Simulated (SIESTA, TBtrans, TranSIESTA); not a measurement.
# Transport through graphene, current along armchair, 3 cells wide; a Co atom over a ring, part 2 of 3

How does graphene, current along armchair, 3 cells wide; a Co atom over a ring carry current as the voltage rises? The current runs along the third cell vector; the first and last atoms are layers of the leads.

SIESTA 5.4.2, TranSIESTA 5.4.2 and TBtrans 5.4.2; PBE, numerical atomic orbitals (SZ), PseudoDojo norm-conserving files converted to PSML; Green functions with half-infinite leads (the session's first sound run).

So far. Step 6 (Transmission and current under bias, case first run …): The current is 0.431 μA for both spins, so I/V is 0.0278 G0. TBtrans prints each spin apart. By hand: Landauer's sum over the window from -0.1 to 0.1 eV: T (mean of the spins) at five even points is 0.0286, 0.0277, 0.0276, 0.0277, 0.0271, Simpson's rule gives a mean of 0.0277, and I ≈ 77.48 µS × 0.0277 × 0.2 V = 0.429 μA, with sharp Fermi edges.

## Step 8: Transmission and current under bias, case first run, bias 0.4 V

This step: PBE, numerical atomic orbitals (SZ), PseudoDojo norm-conserving files converted to PSML; open system by non-equilibrium Green functions (TBtrans 5.4.2).

The input, TBT.fdf:

```
TS.Voltage 0.4 eV
%block TBT.k
  42 0 0 0.0
  0 1 0 0.0
  0 0 1 0.0
%endblock TBT.k
%block TBT.Contour.line
  from -1.515 eV to 1.515 eV
  delta 0.03 eV
  method mid-rule
%endblock TBT.Contour.line
TBT.T.Bulk true
TBT.DOS.Gf true
TBT.T.Eig 0
TBT.Elecs.Eta 0.0001 eV
%include DEV.fdf
```

Started as:

```console
$ OMP_NUM_THREADS=1 mpirun -n 4 tbtrans TBT.fdf > main.tbt0.4.out
```

Run time: 55 s. Hardware: 4 MPI ranks of Intel Xeon Platinum 8488C (Sapphire Rapids), shared host; peak memory 0.21 GiB.

Each spin; bias 0.4 V. Transmission against energy, zero at the mean Fermi level:

| energy (eV) | up | down |
| --- | --- | --- |
| -1.50 | 0.958 | 0.267 |
| -1.41 | 0.850 | 0.217 |
| -1.35 | 0.783 | 0.188 |
| -1.26 | 0.687 | 0.148 |
| -1.17 | 0.600 | 0.114 |
| -1.08 | 0.525 | 0.0863 |
| -1.02 | 0.482 | 0.0734 |
| -0.93 | 0.421 | 0.0518 |
| -0.84 | 0.366 | 0.0374 |
| -0.78 | 0.329 | 0.0318 |
| -0.69 | 0.282 | 0.0278 |
| -0.60 | 0.234 | 0.0255 |
| -0.54 | 0.202 | 0.0249 |
| -0.45 | 0.161 | 0.0221 |
| -0.36 | 0.111 | 0.0167 |
| -0.27 | 0.0473 | 0.00775 |
| -0.21 | 0.0471 | 0.00868 |
| -0.12 | 0.0475 | 0.00860 |
| -0.03 | 0.140 | 0.0210 |
| 0.00 | 0.138 | 0.0213 |
| 0.03 | 0.134 | 0.0206 |
| 0.12 | 0.0474 | 0.00889 |
| 0.21 | 0.0475 | 0.00616 |
| 0.27 | 0.0474 | 0.00584 |
| 0.36 | 0.130 | 0.0162 |
| 0.45 | 0.209 | 0.0305 |
| 0.54 | 0.257 | 0.0699 |
| 0.60 | 0.313 | 0.0743 |
| 0.69 | 0.395 | 0.175 |
| 0.78 | 0.450 | 0.301 |
| 0.84 | 0.523 | 0.422 |
| 0.93 | 0.601 | 0.545 |
| 1.02 | 0.666 | 0.642 |
| 1.08 | 0.716 | 0.694 |
| 1.17 | 0.799 | 0.789 |
| 1.26 | 0.888 | 0.883 |
| 1.35 | 0.980 | 0.974 |
| 1.41 | 1.02 | 1.02 |
| 1.50 | 1.12 | 1.12 |

The current is 1.49 μA for both spins, so I/V is 0.0481 G0. TBtrans prints each spin apart.

## Step 9: The open system under bias, case first run, bias 0.6 V

This step: PBE, numerical atomic orbitals (SZ), PseudoDojo norm-conserving files converted to PSML; open system by non-equilibrium Green functions (TranSIESTA 5.4.2).

The bias moves on to 0.6 V from the last converged density.

The input, DEV.fdf:

```
SystemLabel DEV
NumberOfAtoms 97
NumberOfSpecies 2
%block ChemicalSpeciesLabel
  1 6 C
  2 27 Co
%endblock ChemicalSpeciesLabel
LatticeConstant 1.0 Ang
%block LatticeVectors
  7.380000 0.000000 0.000000
  0.000000 12.000000 0.000000
  0.000000 0.000000 34.086760
%endblock LatticeVectors
AtomicCoordinatesFormat Ang
%block AtomicCoordinatesAndAtomicSpecies
  0.000000 6.000000 0.355141 1
  2.460000 6.000000 0.355141 1
  4.920000 6.000000 0.355141 1
  0.000000 6.000000 1.775281 1
  2.460000 6.000000 1.775281 1
  4.920000 6.000000 1.775281 1
  1.230000 6.000000 2.485564 1
  3.690000 6.000000 2.485564 1
  6.150000 6.000000 2.485564 1
  1.230000 6.000000 3.905704 1
  3.690000 6.000000 3.905704 1
  6.150000 6.000000 3.905704 1
  0.000000 6.000000 4.615986 1
  2.460000 6.000000 4.615986 1
  4.920000 6.000000 4.615986 1
  0.000000 6.000000 6.036126 1
  2.460000 6.000000 6.036126 1
  4.920000 6.000000 6.036126 1
  1.230000 6.000000 6.746409 1
  3.690000 6.000000 6.746409 1
  6.150000 6.000000 6.746409 1
  1.230000 6.000000 8.166549 1
  3.690000 6.000000 8.166549 1
  6.150000 6.000000 8.166549 1
  0.000000 6.000000 8.876831 1
  2.460000 6.000000 8.876831 1
  4.920000 6.000000 8.876831 1
  0.000000 6.000000 10.296971 1
  2.460000 6.000000 10.296971 1
  4.920000 6.000000 10.296971 1
[... 61 atom lines left out ...]
  1.230000 6.000000 32.311479 1
  3.690000 6.000000 32.311479 1
  6.150000 6.000000 32.311479 1
  1.230000 6.000000 33.731618 1
  3.690000 6.000000 33.731618 1
  6.150000 6.000000 33.731618 1
%endblock AtomicCoordinatesAndAtomicSpecies
%block DM.InitSpin
  45 0.50
  46 2.00
  56 0.50
  58 0.50
  60 0.50
%endblock DM.InitSpin
XC.Functional GGA
XC.Authors PBE
PAO.BasisSize SZ
PAO.EnergyShift 0.01 Ry
PAO.SplitNorm 0.15
Mesh.Cutoff 300 Ry
ElectronicTemperature 300 K
Spin polarized
MaxSCFIterations 120
SCF.MustConverge true
SCF.DM.Tolerance 0.002
SCF.H.Tolerance 0.03 eV
TS.SCF.DM.Tolerance 0.0001
TS.SCF.H.Tolerance 3.675e-04 Ry
SCF.Mixer.Method Pulay
SCF.Mixer.Weight 0.05
SCF.Mixer.History 4
WriteMullikenPop 1
%block kgrid.MonkhorstPack
  10 0 0 0.0
  0 1 0 0.0
  0 0 2 0.0
%endblock kgrid.MonkhorstPack
%block TS.Elecs
  Left
  Right
%endblock TS.Elecs
%block TS.Elec.Left
  HS ELEC.TSHS
  DM-init bulk
  chemical-potential Left
  semi-inf-direction -A3
  electrode-position 1
  bulk true
  Eta 0.0001 eV
  Out-of-core true
  tbt.Out-of-core false
%endblock TS.Elec.Left
%block TS.Elec.Right
  HS ELEC.TSHS
  DM-init bulk
  chemical-potential Right
  semi-inf-direction +A3
  electrode-position end -1
  bulk true
  Eta 0.0001 eV
  Out-of-core true
  tbt.Out-of-core false
%endblock TS.Elec.Right
%block TS.ChemPots
  Left
  Right
%endblock TS.ChemPots
%block TS.ChemPot.Left
  mu V/2
  contour.eq
    begin
      C-Left
      T-Left
    end
%endblock TS.ChemPot.Left
%block TS.Contour.C-Left
  part circle
  from -120.0 eV + V/2 to -10 kT + V/2
  points 40
  method g-legendre
%endblock TS.Contour.C-Left
%block TS.Contour.T-Left
  part tail
  from prev to inf
  points 10
  method g-fermi
%endblock TS.Contour.T-Left
%block TS.ChemPot.Right
  mu -V/2
  contour.eq
    begin
      C-Right
      T-Right
    end
%endblock TS.ChemPot.Right
%block TS.Contour.C-Right
  part circle
  from -120.0 eV - V/2 to -10 kT - V/2
  points 40
  method g-legendre
%endblock TS.Contour.C-Right
%block TS.Contour.T-Right
  part tail
  from prev to inf
  points 10
  method g-fermi
%endblock TS.Contour.T-Right
TS.Elecs.Neglect.Principal true
TS.Contours.Eq.Pole 2.5 eV
%block TS.Contours.nEq
  neq
%endblock TS.Contours.nEq
%block TS.Contour.nEq.neq
  part line
  from -|V|/2 - 5 kT to |V|/2 + 5 kT
  delta 0.02 eV
  method mid-rule
%endblock TS.Contour.nEq.neq
SaveElectrostaticPotential true
DM.UseSaveDM true
SolutionMethod transiesta
TS.Voltage 0.6 eV
TS.SCF.dQ.Converge false
TS.Contours.nEq.Eta 0.005 eV
```

Started as:

```console
$ OMP_NUM_THREADS=1 mpirun -n 4 siesta DEV.fdf > main.scf0.6.out
```

Run time: 1.8 min. Hardware: 4 MPI ranks; peak memory 1.4 GiB.

Electrostatic, mean over the points within 1.5 Å of the atoms' projections. Potential energy less that at 0 V, bias 0.6 V against z:

| z (Å) | potential energy less that at 0 V, bias 0.6 V (eV) |
| --- | --- |
| 0 | 0.300 |
| 1 | 0.296 |
| 2 | 0.292 |
| 3 | 0.289 |
| 4 | 0.287 |
| 5 | 0.285 |
| 6 | 0.285 |
| 7 | 0.287 |
| 8 | 0.290 |
| 9 | 0.289 |
| 10 | 0.285 |
| 11 | 0.284 |
| 12 | 0.281 |
| 13 | 0.282 |
| 14 | 0.246 |
| 15 | 0.192 |
| 16 | 0.0874 |
| 17 | 0.0170 |
| 18 | -0.0413 |
| 19 | -0.0887 |
| 20 | -0.117 |
| 21 | -0.147 |
| 22 | -0.167 |
| 23 | -0.191 |
| 24 | -0.216 |
| 25 | -0.252 |
| 26 | -0.275 |
| 27 | -0.275 |
| 28 | -0.275 |
| 29 | -0.278 |
| 30 | -0.282 |
| 31 | -0.287 |
| 32 | -0.292 |
| 33 | -0.297 |

The open region is not held to a fixed charge; it ends 0.02 electron under neutrality, which is small.

## Step 10: Transmission and current under bias, case first run, bias 0.6 V

This step: PBE, numerical atomic orbitals (SZ), PseudoDojo norm-conserving files converted to PSML; open system by non-equilibrium Green functions (TBtrans 5.4.2).

TBT.fdf, as its differences from that of step 8:

```diff
@@ -1,2 +1,2 @@
-TS.Voltage 0.4 eV
+TS.Voltage 0.6 eV
 %block TBT.k
```

Started as:

```console
$ OMP_NUM_THREADS=1 mpirun -n 4 tbtrans TBT.fdf > main.tbt0.6.out
```

It took 55 s on 4 MPI ranks; peak memory 0.22 GiB.

Each spin; bias 0.6 V; set to 0 where a lead has no channel. The transmission by energy, zero at the mean Fermi level:

| energy (eV) | up | down |
| --- | --- | --- |
| -1.500 | 0.891 | 0.245 |
| -1.410 | 0.796 | 0.196 |
| -1.290 | 0.675 | 0.142 |
| -1.200 | 0.592 | 0.109 |
| -1.110 | 0.516 | 0.0844 |
| -0.990 | 0.425 | 0.0590 |
| -0.900 | 0.366 | 0.0399 |
| -0.810 | 0.310 | 0.0293 |
| -0.690 | 0.244 | 0.0244 |
| -0.600 | 0.188 | 0.0209 |
| -0.510 | 0.125 | 0.0155 |
| -0.390 | 0.0473 | 0.00687 |
| -0.300 | 0 | 0 |
| -0.210 | 0.0475 | 0.00859 |
| -0.090 | 0.141 | 0.0221 |
| -0.030 | 0.228 | 0.0306 |
| 0.000 | 0.221 | 0.0306 |
| 0.090 | 0.133 | 0.0195 |
| 0.210 | 0.0474 | 0.00605 |
| 0.300 | 0 | 0 |
| 0.390 | 0.0476 | 0.00439 |
| 0.510 | 0.137 | 0.0244 |
| 0.600 | 0.225 | 0.0790 |
| 0.690 | 0.310 | 0.183 |
| 0.810 | 0.402 | 0.338 |
| 0.900 | 0.479 | 0.450 |
| 0.990 | 0.544 | 0.532 |
| 1.110 | 0.662 | 0.663 |
| 1.200 | 0.749 | 0.751 |
| 1.290 | 0.831 | 0.831 |
| 1.410 | 0.926 | 0.922 |
| 1.500 | 1.00 | 1.00 |

The current is 3.16 μA for both spins, so I/V is 0.0679 G0. TBtrans prints each spin apart. By hand: Landauer's sum over the window from -0.3 to 0.3 eV: T (mean of the spins) at five even points is 0, 0.0780, 0.126, 0.0695, 0, Simpson's rule gives a mean of 0.0701, and I ≈ 77.48 µS × 0.0701 × 0.6 V = 3.26 μA, with sharp Fermi edges.

## Step 11: Transmission and current under bias, case first run, bias 0.8 V

The self-consistent run for this step, of the same form as before, is left out; it ended after 37 cycles with 0.017 electron out of balance.

TBT.fdf, as its differences from that of step 10:

```diff
@@ -1,2 +1,2 @@
-TS.Voltage 0.6 eV
+TS.Voltage 0.8 eV
 %block TBT.k
```

Started as:

```console
$ OMP_NUM_THREADS=1 mpirun -n 4 tbtrans TBT.fdf > main.tbt0.8.out
```

Run time: 55 s. Hardware: 4 MPI ranks; peak memory 0.23 GiB.

Each spin; bias 0.8 V. The transmission by energy, zero at the mean Fermi level:

| energy (eV) | up | down |
| --- | --- | --- |
| -1.50 | 0.910 | 0.288 |
| -1.41 | 0.844 | 0.232 |
| -1.35 | 0.768 | 0.199 |
| -1.26 | 0.693 | 0.154 |
| -1.17 | 0.600 | 0.117 |
| -1.08 | 0.510 | 0.0857 |
| -1.02 | 0.465 | 0.0693 |
| -0.93 | 0.390 | 0.0601 |
| -0.84 | 0.316 | 0.0561 |
| -0.78 | 0.277 | 0.0293 |
| -0.69 | 0.206 | 0.0188 |
| -0.60 | 0.131 | 0.0119 |
| -0.54 | 0.116 | 0.0144 |
| -0.45 | 0.0474 | 0.00527 |
| -0.36 | 0.0474 | 0.00625 |
| -0.27 | 0.117 | 0.0191 |
| -0.21 | 0.135 | 0.0223 |
| -0.12 | 0.215 | 0.0351 |
| -0.03 | 0.277 | 0.0418 |
| 0.00 | 0.274 | 0.0424 |
| 0.03 | 0.263 | 0.0416 |
| 0.12 | 0.199 | 0.0328 |
| 0.21 | 0.129 | 0.0208 |
| 0.27 | 0.108 | 0.0186 |
| 0.36 | 0.0475 | 0.00578 |
| 0.45 | 0.0477 | 0.00484 |
| 0.54 | 0.124 | 0.0197 |
| 0.60 | 0.137 | 0.0209 |
| 0.69 | 0.222 | 0.0640 |
| 0.78 | 0.305 | 0.159 |
| 0.84 | 0.346 | 0.234 |
| 0.93 | 0.427 | 0.366 |
| 1.02 | 0.504 | 0.478 |
| 1.08 | 0.538 | 0.525 |
| 1.17 | 0.623 | 0.616 |
| 1.26 | 0.701 | 0.696 |
| 1.35 | 0.765 | 0.763 |
| 1.41 | 0.840 | 0.834 |
| 1.50 | 0.903 | 0.897 |

The current is 5.30 μA for both spins, so I/V is 0.0855 G0. TBtrans prints each spin apart. By hand: Landauer's sum over the window from -0.4 to 0.4 eV: T (mean of the spins) at five even points is 0.0265, 0.0825, 0.158, 0.0787, 0.0264, Simpson's rule gives a mean of 0.0845, and I ≈ 77.48 µS × 0.0845 × 0.8 V = 5.24 μA, with sharp Fermi edges.

## Step 12: Transmission and current under bias, case first run, bias 1 V

The self-consistent run for this step, of the same form as before, is left out; it ended after 23 cycles with 0.014 electron out of balance.

TBT.fdf, as its differences from that of step 11:

```diff
@@ -1,2 +1,2 @@
-TS.Voltage 0.8 eV
+TS.Voltage 1.0 eV
 %block TBT.k
```

Started as:

```console
$ OMP_NUM_THREADS=1 mpirun -n 4 tbtrans TBT.fdf > main.tbt1.out
```

Wall time 56 s (4 MPI ranks); peak memory 0.24 GiB.

Each spin; bias 1 V. The transmission by energy, zero at the mean Fermi level:

| energy (eV) | up | down |
| --- | --- | --- |
| -1.500 | 0.831 | 0.296 |
| -1.410 | 0.762 | 0.237 |
| -1.290 | 0.642 | 0.167 |
| -1.200 | 0.549 | 0.124 |
| -1.110 | 0.485 | 0.0884 |
| -0.990 | 0.386 | 0.0537 |
| -0.900 | 0.304 | 0.0345 |
| -0.810 | 0.221 | 0.0211 |
| -0.690 | 0.133 | 0.0104 |
| -0.600 | 0.0475 | 0.00350 |
| -0.510 | 0.0473 | 0.00434 |
| -0.390 | 0.0626 | 0.0165 |
| -0.300 | 0.132 | 0.0225 |
| -0.210 | 0.208 | 0.0376 |
| -0.090 | 0.278 | 0.0482 |
| 0.000 | 0.312 | 0.0514 |
| 0.090 | 0.267 | 0.0439 |
| 0.210 | 0.199 | 0.0311 |
| 0.300 | 0.129 | 0.0194 |
| 0.390 | 0.0620 | 0.0112 |
| 0.510 | 0.0476 | 0.00420 |
| 0.600 | 0.0479 | 0.00578 |
| 0.690 | 0.136 | 0.0339 |
| 0.810 | 0.226 | 0.127 |
| 0.900 | 0.311 | 0.243 |
| 0.990 | 0.392 | 0.358 |
| 1.110 | 0.483 | 0.471 |
| 1.200 | 0.542 | 0.540 |
| 1.290 | 0.627 | 0.626 |
| 1.410 | 0.747 | 0.747 |
| 1.500 | 0.830 | 0.824 |

The current is 7.85 μA for both spins, so I/V is 0.101 G0. TBtrans prints each spin apart.

## Step 13: The I-V curve, case first run

This step: PBE, numerical atomic orbitals (SZ), PseudoDojo norm-conserving files converted to PSML; open system by non-equilibrium Green functions (SIESTA post-processed).

The currents of all voltages are gathered, beside the estimate that a fixed zero-bias T(E) would give.

Current through one cell, both spins against bias:

| bias (V) | self-consistent (μA) | from the zero-bias transmission (μA) |
| --- | --- | --- |
| 0.000 | 0 | 0 |
| 0.200 | 0.431 | 0.453 |
| 0.400 | 1.49 | 1.28 |
| 0.600 | 3.16 | 2.66 |
| 0.800 | 5.30 | 4.65 |
| 1.000 | 7.85 | 7.27 |

## Step 14: Self-consistent junction under bias, case bias reversed, bias -0.2 V

This step: PBE, numerical atomic orbitals (SZ), PseudoDojo norm-conserving files converted to PSML; open system by non-equilibrium Green functions (TranSIESTA 5.4.2).

The bias is reversed, starting again from a zero-bias density: -0.2 V.

DEV.fdf, as its differences from that of step 9:

```diff
@@ -167,3 +167,3 @@
 SolutionMethod transiesta
-TS.Voltage 0.6 eV
+TS.Voltage -0.2 eV
 TS.SCF.dQ.Converge false
```

Started as:

```console
$ OMP_NUM_THREADS=1 mpirun -n 4 siesta DEV.fdf > reverse.scf-0.2.out
```

Run time: 85 s. Hardware: 4 MPI ranks; peak memory 1.4 GiB.

Electrostatic, mean over the points within 1.5 Å of the atoms' projections. Potential energy less that at 0 V, bias -0.2 V against z:

| z (Å) | potential energy less that at 0 V, bias -0.2 V (eV) |
| --- | --- |
| 0 | -0.100 |
| 1 | -0.0989 |
| 2 | -0.0977 |
| 3 | -0.0964 |
| 4 | -0.0952 |
| 5 | -0.0941 |
| 6 | -0.0935 |
| 7 | -0.0937 |
| 8 | -0.0946 |
| 9 | -0.0924 |
| 10 | -0.0853 |
| 11 | -0.0788 |
| 12 | -0.0687 |
| 13 | -0.0589 |
| 14 | -0.0388 |
| 15 | -0.0120 |
| 16 | 0.0198 |
| 17 | 0.0620 |
| 18 | 0.0774 |
| 19 | 0.0912 |
| 20 | 0.0921 |
| 21 | 0.0960 |
| 22 | 0.0952 |
| 23 | 0.0960 |
| 24 | 0.0959 |
| 25 | 0.0974 |
| 26 | 0.0979 |
| 27 | 0.0971 |
| 28 | 0.0966 |
| 29 | 0.0966 |
| 30 | 0.0970 |
| 31 | 0.0976 |
| 32 | 0.0984 |
| 33 | 0.0993 |

The open region is not held to a fixed charge; it ends 0.025 electron under neutrality, which is small.

## Step 15: Transmission and current under bias, case bias reversed, bias -0.2 V

This step: PBE, numerical atomic orbitals (SZ), PseudoDojo norm-conserving files converted to PSML; open system by non-equilibrium Green functions (TBtrans 5.4.2).

TBT.fdf, as its differences from that of step 12:

```diff
@@ -1,2 +1,2 @@
-TS.Voltage 1.0 eV
+TS.Voltage -0.2 eV
 %block TBT.k
```

Started as:

```console
$ OMP_NUM_THREADS=1 mpirun -n 4 tbtrans TBT.fdf > reverse.tbt-0.2.out
```

Run time: 54 s. Hardware: 4 MPI ranks; peak memory 0.24 GiB.

Each spin; bias -0.2 V. Transmission against energy, zero at the mean Fermi level:

| energy (eV) | up | down |
| --- | --- | --- |
| -1.500 | 0.919 | 0.227 |
| -1.410 | 0.811 | 0.183 |
| -1.290 | 0.684 | 0.131 |
| -1.200 | 0.602 | 0.116 |
| -1.110 | 0.531 | 0.0999 |
| -0.990 | 0.449 | 0.0484 |
| -0.900 | 0.396 | 0.0393 |
| -0.810 | 0.349 | 0.0353 |
| -0.690 | 0.292 | 0.0343 |
| -0.600 | 0.252 | 0.0337 |
| -0.510 | 0.212 | 0.0318 |
| -0.390 | 0.162 | 0.0272 |
| -0.300 | 0.114 | 0.0200 |
| -0.210 | 0.0562 | 0.0109 |
| -0.090 | 0.0474 | 0.00804 |
| 0.000 | 0.0472 | 0.00788 |
| 0.090 | 0.0468 | 0.00757 |
| 0.210 | 0.0602 | 0.0112 |
| 0.300 | 0.135 | 0.0171 |
| 0.390 | 0.223 | 0.0315 |
| 0.510 | 0.317 | 0.0728 |
| 0.600 | 0.401 | 0.175 |
| 0.690 | 0.466 | 0.328 |
| 0.810 | 0.557 | 0.492 |
| 0.900 | 0.644 | 0.606 |
| 0.990 | 0.739 | 0.704 |
| 1.110 | 0.864 | 0.830 |
| 1.200 | 0.933 | 0.913 |
| 1.290 | 1.03 | 1.02 |
| 1.410 | 1.16 | 1.15 |
| 1.500 | 1.19 | 1.21 |

The current is -0.431 μA for both spins, so I/V is 0.0278 G0. TBtrans prints each spin apart. By hand: Landauer's sum over the window from -0.1 to 0.1 eV: T (mean of the spins) at five even points is 0.0279, 0.0277, 0.0276, 0.0279, 0.0271, Simpson's rule gives a mean of 0.0277, and I ≈ 77.48 µS × 0.0277 × -0.2 V = -0.429 μA, with sharp Fermi edges.

## Step 16: Transmission and current under bias, case bias reversed, bias -0.4 V

The self-consistent run for this step, of the same form as before, is left out; it ended after 16 cycles with 0.018 electron out of balance.

TBT.fdf, as its differences from that of step 15:

```diff
@@ -1,2 +1,2 @@
-TS.Voltage -0.2 eV
+TS.Voltage -0.4 eV
 %block TBT.k
```

Started as:

```console
$ OMP_NUM_THREADS=1 mpirun -n 4 tbtrans TBT.fdf > reverse.tbt-0.4.out
```

Wall time 55 s (4 MPI ranks); peak memory 0.24 GiB.

Each spin; bias -0.4 V. The transmission by energy, zero at the mean Fermi level:

| energy (eV) | up | down |
| --- | --- | --- |
| -1.50 | 0.996 | 0.268 |
| -1.41 | 0.883 | 0.217 |
| -1.35 | 0.814 | 0.187 |
| -1.26 | 0.713 | 0.147 |
| -1.17 | 0.622 | 0.112 |
| -1.08 | 0.543 | 0.0845 |
| -1.02 | 0.498 | 0.0717 |
| -0.93 | 0.434 | 0.0551 |
| -0.84 | 0.376 | 0.0404 |
| -0.78 | 0.337 | 0.0345 |
| -0.69 | 0.287 | 0.0295 |
| -0.60 | 0.237 | 0.0266 |
| -0.54 | 0.204 | 0.0260 |
| -0.45 | 0.162 | 0.0230 |
| -0.36 | 0.112 | 0.0173 |
| -0.27 | 0.0473 | 0.00773 |
| -0.21 | 0.0471 | 0.00859 |
| -0.12 | 0.0475 | 0.00959 |
| -0.03 | 0.140 | 0.0207 |
| 0.00 | 0.138 | 0.0212 |
| 0.03 | 0.133 | 0.0210 |
| 0.12 | 0.0474 | 0.00835 |
| 0.21 | 0.0475 | 0.00634 |
| 0.27 | 0.0474 | 0.00599 |
| 0.36 | 0.130 | 0.0180 |
| 0.45 | 0.210 | 0.0321 |
| 0.54 | 0.258 | 0.0509 |
| 0.60 | 0.314 | 0.0706 |
| 0.69 | 0.396 | 0.173 |
| 0.78 | 0.452 | 0.312 |
| 0.84 | 0.525 | 0.419 |
| 0.93 | 0.604 | 0.549 |
| 1.02 | 0.671 | 0.641 |
| 1.08 | 0.723 | 0.689 |
| 1.17 | 0.815 | 0.789 |
| 1.26 | 0.909 | 0.892 |
| 1.35 | 1.01 | 0.999 |
| 1.41 | 1.05 | 1.04 |
| 1.50 | 1.14 | 1.14 |

The current is -1.49 μA for both spins, so I/V is 0.0480 G0. TBtrans prints each spin apart.

## Step 17: The open system under bias, case bias reversed, bias -0.6 V

This step: PBE, numerical atomic orbitals (SZ), PseudoDojo norm-conserving files converted to PSML; open system by non-equilibrium Green functions (TranSIESTA 5.4.2).

The bias moves on to -0.6 V from the last converged density.

DEV.fdf, as its differences from that of step 14:

```diff
@@ -167,3 +167,3 @@
 SolutionMethod transiesta
-TS.Voltage -0.2 eV
+TS.Voltage -0.6 eV
 TS.SCF.dQ.Converge false
```

Started as:

```console
$ OMP_NUM_THREADS=1 mpirun -n 4 siesta DEV.fdf > reverse.scf-0.6.out
```

Wall time 1.9 min (4 MPI ranks); peak memory 1.4 GiB.

(Continued in part 3 of 3.)

[Logs are printed without paths, hosts, clocks, repeated set-up lines and the standing remarks that a program may print on its own settings, such as how far it seeks lower states.]

[Hosts, paths, dates, database ids (printed as entryN), source tags and the programs' standing remarks are cut or masked in the printed files.]
